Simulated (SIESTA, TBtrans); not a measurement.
# 21 atomic layers of ZnS(001), S-terminated, between Pd(100) leads (relaxed at zero bias, lead layers held): electron transport, part 4 of 4

Aim: how much does the transmission of 21 atomic layers of ZnS(001), S-terminated, between Pd(100) leads (relaxed at zero bias, lead layers held) hang on the level of theory, and what does each level cost? The current runs along the third cell vector; the first and last atoms are layers of the leads.

SIESTA 5.4.2 and TBtrans 5.4.2; PBE, numerical atomic orbitals (DZP), PseudoDojo norm-conserving files converted to PSML; other levels are named step by step (the session's first sound run).

So far, conductance (G₀): step 5 (transmission at zero bias, case PBE, DZP, periodic) 4.3e-5. Also open channels of the lead: step 5 3.51.

In doubt: a PseudoDojo file used here is known to give poor structures and forces (step 7), which bears on pressures, cells, forces and phonons.

## Step 7: Transmission at zero bias, case basis SZP

This step: PBE, numerical atomic orbitals (SZP), PseudoDojo norm-conserving files converted to PSML; Hamiltonian of the periodic cell between leads' self-energies (TBtrans 5.4.2).

TBT.fdf reads:

```
TS.Voltage 0 eV
TBT.HS DEV.TSHS
%block TBT.k
  8 0 0 0.0
  0 8 0 0.0
  0 0 1 0.0
%endblock TBT.k
%block TBT.Contour.line
  from -1.02 eV to 1.02 eV
  delta 0.04 eV
  method mid-rule
%endblock TBT.Contour.line
TBT.T.Bulk true
TBT.DOS.Gf true
TBT.T.Eig 3
TBT.Elecs.Eta 0.0001 eV
%include DEV.fdf
```

Launch:

```sh
OMP_NUM_THREADS=1 mpirun -n 4 tbtrans TBT.fdf > szp.tbt0.out
```

The program printed:

```text
[set-up: chosen lines alone; mixer, timer, moment and ruler lines and repeats of a warning are left out throughout]
                           *  WELCOME TO TBtrans  *
reinit: Reading from file TBT.fdf
reinit: System Label: DEV
tbt: Number of transport k-points = 34
tbt: Electronic temperature (reference)             =  300.0000 K
tbt: No applied bias
tbt:           >> Electrodes <<
tbt: >> Left
tbt:   Chemical shift                               =    0.000000 eV
tbt:   Electronic temperature                       =  300.000000 K
[...]
tbt:   Electronic temperature                       =  300.000000 K
tbt:   Electrode self-energy imaginary Eta          =  0.1000E-03 eV
ts:              >> TBtrans contour <<
 Left principal cell is perfect!
 Right principal cell is perfect!
Region (31): [A]-device
  [ 9 -- 39 ]
  [ 1 -- 8 ]
  [ 9 -- 14 ]
  [ 40 -- 47 ]
  [ 33 -- 39 ]
Region (7): [TRI] device region
tbt: [memory] sum of electrode and sparse: 9.029 MB
tbt: Estimated file size of DEV.TBT.nc: 3.798 MB
[...]
Currents (ensure entire Fermi function window):
Left -> Right, V [V] / I [A]:  0.00000     V /  0.00000     A
Left -> Right, V [V] / P [W]:  0.00000     V /  0.00000     W
```

Run time: 48 s. Hardware: 4 MPI ranks of Arm Neoverse V2, shared host; peak memory 0.21 GiB.

Numbers from this step:

```yaml
transmission_at_the_fermi_level: 9.17e-9
conductance: 9.91e-9 G₀
conductance_per_area: 4946330 S/m²
thermopower: 36.20 μV/K
```

One spin. The transmission by energy, zero at the Fermi level:

energy (eV), transmission and a bar:
```
   -1.000    0.00000 ##############################
   -0.960    0.00000 #######################
   -0.880    0.00000 #############
   -0.840    0.00000 ##########
   -0.800    0.00000 ########
   -0.720    0.00000 #####
   -0.680    0.00000 ####
   -0.640    0.00000 ###
   -0.560    0.00000 ##
   -0.520    0.00000 ##
   -0.440    0.00000 #
   -0.400    0.00000 #
   -0.360    0.00000 #
   -0.280    0.00000 #
   -0.240    0.00000 #
   -0.200    0.00000 #
   -0.120    0.00000 #
   -0.080    0.00000 #
   -0.040    0.00000 #
    0.000    0.00000 
    0.040    0.00000 
    0.080    0.00000 
    0.120    0.00000 
    0.200    0.00000 #
    0.240    0.00000 
    0.280    0.00000 
    0.360    0.00000 
    0.400    0.00000 
    0.440    0.00000 
    0.520    0.00000 
    0.560    0.00000 
    0.640    0.00000 
    0.680    0.00000 
    0.720    0.00000 
    0.800    0.00000 
    0.840    0.00000 
    0.880    0.00000 
    0.960    0.00000 
    1.000    0.00000
```

The conductance is 9.9e-9 G0, 2.3e-4 times that of the case PBE, DZP, periodic. The largest eigenchannels at the Fermi level pass 8.6e-9 and 5.6e-10 (means over the transverse mesh). The thermopower is positive, since T(E) falls through the Fermi level. A single transverse k-point gives 41 % of T at the Fermi level, so the value hangs on the mesh. By hand: Mott's formula S = −(π²k²T/3e) d ln T/dE has the factor 7.33 µV/K × eV at 300 K; T(−0.05 eV) = 1.26e-8 and T(+0.05 eV) = 7.91e-9 give a slope of -4.62 per eV and S ≈ 33.8 µV/K, against 36.2 from the full integral. Per area that is a resistance of 2.0e5 Ω µm².

## Step 8: The ladder of levels

This step: transmission of one junction over levels of basis, functional and code, with cost (SIESTA post-processed).

The levels are set side by side. They share one geometry, unless a row names other leads, so they differ by the settings that each row names.

Times from shared hosts. Ladder, by row:

```csv
level,program,"T at E_F, sum over listed spins",conductance (G0),r.m.s. of T(E) from the first row,"core-minutes, all zero-bias steps"
"PBE, DZP, periodic",TBtrans,4.20e-5,4.28e-5,0,111.2
basis SZP,TBtrans,9.17e-9,9.91e-9,0.004512,43.69
```

1e-10 stands for smaller values and for energies where a level's lead has no channel. The transmission by energy, zero at the Fermi level:

```csv
energy (eV),"PBE, DZP, periodic",basis SZP
-1.000,1.6e-5,4.3e-7
-0.960,1.5e-5,3.3e-7
-0.880,1.3e-5,1.9e-7
-0.840,1.2e-5,1.5e-7
-0.800,1.2e-5,1.1e-7
-0.720,1.1e-5,7.5e-8
-0.680,1.0e-5,6.0e-8
-0.640,1.0e-5,4.9e-8
-0.560,1.1e-5,3.5e-8
-0.520,1.1e-5,3.1e-8
-0.440,1.3e-5,2.2e-8
-0.400,1.4e-5,2.0e-8
-0.360,1.5e-5,2.0e-8
-0.280,1.8e-5,1.8e-8
-0.240,2.0e-5,1.7e-8
-0.200,2.3e-5,1.5e-8
-0.120,3.0e-5,2.1e-8
-0.080,3.4e-5,1.8e-8
-0.040,4.0e-5,1.1e-8
0.000,4.2e-5,9.2e-9
0.040,4.6e-5,8.0e-9
0.080,5.3e-5,7.7e-9
0.120,6.2e-5,5.0e-9
0.200,9.5e-5,1.4e-8
0.240,1.2e-4,6.7e-9
0.280,1.6e-4,5.0e-9
0.360,3.2e-4,3.6e-9
0.400,4.8e-4,3.3e-9
0.440,7.6e-4,3.2e-9
0.520,0.00241,3.1e-9
0.560,0.00489,3.1e-9
0.640,0.0153,3.3e-9
0.680,0.0139,3.4e-9
0.720,0.0102,3.6e-9
0.800,0.00669,4.0e-9
0.840,0.00623,4.2e-9
0.880,0.00627,4.6e-9
0.960,0.00767,5.3e-9
1.000,0.00913,5.8e-9
```

## Step 9: Outcome

```
conductance, PBE, DZP, periodic                                                      : 4.3e-5 G₀
conductance, basis SZP                                                               : 9.9e-9 G₀
largest force component left on a free atom in the relaxation shown, at its settings : 0.0955 eV/Å
```

In words: The conductance is 4.3e-5 G0 by PBE, DZP, periodic and spans 9.9e-9 (basis SZP) to 4.3e-5 G0 (PBE, DZP, periodic) over the 2 levels of the ladder counted here; side tests aren't counted. So the choice decides the result. In the case PBE, DZP, periodic the junction passes 0.0012 % of what the lead's channels allow, which is tunnelling. Among rungs that give a conductance the cost spans 44 to 111 core-minutes on shared hosts, where costs within about 30 % count as alike and the number of cycles enters too; no other level comes within 10 % of the conductance by PBE, DZP, periodic. The transverse mesh and the energy step were not refined, so the conductance is not shown to be converged. The join to the bulk electrodes is poor in 1 of the transmission runs shown, as the density of states beside them shows, so differences of a few per cent between cases aren't significant. The barrier is strained to the lead's lattice, with one termination and registry; semilocal functionals give it too small a gap. Of the session's 8 records, 1 is not shown: repeated electrode runs and relaxations, cycles of the same form as earlier ones, some side tests of settings, or summaries that rest on unsound runs.

[Logs are printed without paths, hosts, clocks, repeated set-up lines and the standing remarks that a program may print on its own settings, such as how far it seeks lower states.]

[Hosts, paths, dates, database ids (printed as entryN), source tags and the programs' standing remarks are cut or masked in the printed files.]

[The hand estimate by Mott's formula is printed only where it lies within 25 % of the full integral.]
